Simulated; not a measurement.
# Calculated records

Some values are withheld and marked by numbers in brackets.

## The stack of 2H-NbSeTe under 1T-ZrS2, shifted by a third of the diagonal under a gate

The cell holds 6 atoms: 1 Te, 1 Nb, 1 Se, 2 S and 1 Zr. Its edges and angles: a = 3.551 Å, b = 3.551 Å, c = 49.044 Å, α = 90.0°, β = 90.0°, γ = 120.0°. Regions: layer 1: 2H-NbSeTe, 3 atoms (1 Te, 1 Nb and 1 Se); layer 2: 1T-ZrS2, 3 atoms (2 S and 1 Zr). Vacuum lies along c.

| Quantity | Value |
| --- | --- |
| method | plane-wave DFT, LDA, built-in PAW (and 1 further level or step) |
| program | unnamed code |
| settings of one run | cutoff 420 eV, 36×36×1 k-mesh, Fermi-Dirac occupations, smearing width 0.05 eV, 2 layers, stack of 2H-NbSeTe under 1T-ZrS2, shifted by a third of the diagonal, gates one, above, added electrons 0, PAW set soft 2, distance from the layer to a gate 4.5 Å |
| cost | 10 runs, 23 min in all on 4 threads of Intel Xeon 6975P-C (Granite Rapids), shared host (the runs of this entry) |
| notes | The program’s warnings: xc potential rough in thin density. The first relaxation ran with spin and lost its moment, and the later runs have none; other magnetic states were not tried. Spin-orbit coupling is left out, which matters for the bands of elements this heavy. |
| gap with uncharged gates | none |
| gate voltage at 6×10¹³ holes per cm² | [1] |
| gate voltage at 6×10¹³ electrons per cm² | +4.09 V |
| total capacitance near 4×10¹³ holes per cm² | 2.18 µF/cm² |

**Question.** What are the withheld values?

[1] gate voltage at 6×10¹³ holes per cm² (2H-NbSeTe under 1T-ZrS2, AB): -4.38 V. Putting 6×10¹³ holes per cm² on the layer takes -4.38 V on the gate; how far the Fermi level moves against the bands is taken for single layers without spin and with an even electron count alone.

[Hosts, paths, dates, database ids (printed as entryN), source tags and the programs' standing remarks are cut or masked in the printed files.]

[Maps of the electrostatic potential energy from the program leave out the sawtooth potential of an applied field or a dipole correction, so their vacuum need not be flat; planar profiles and work functions include it.]
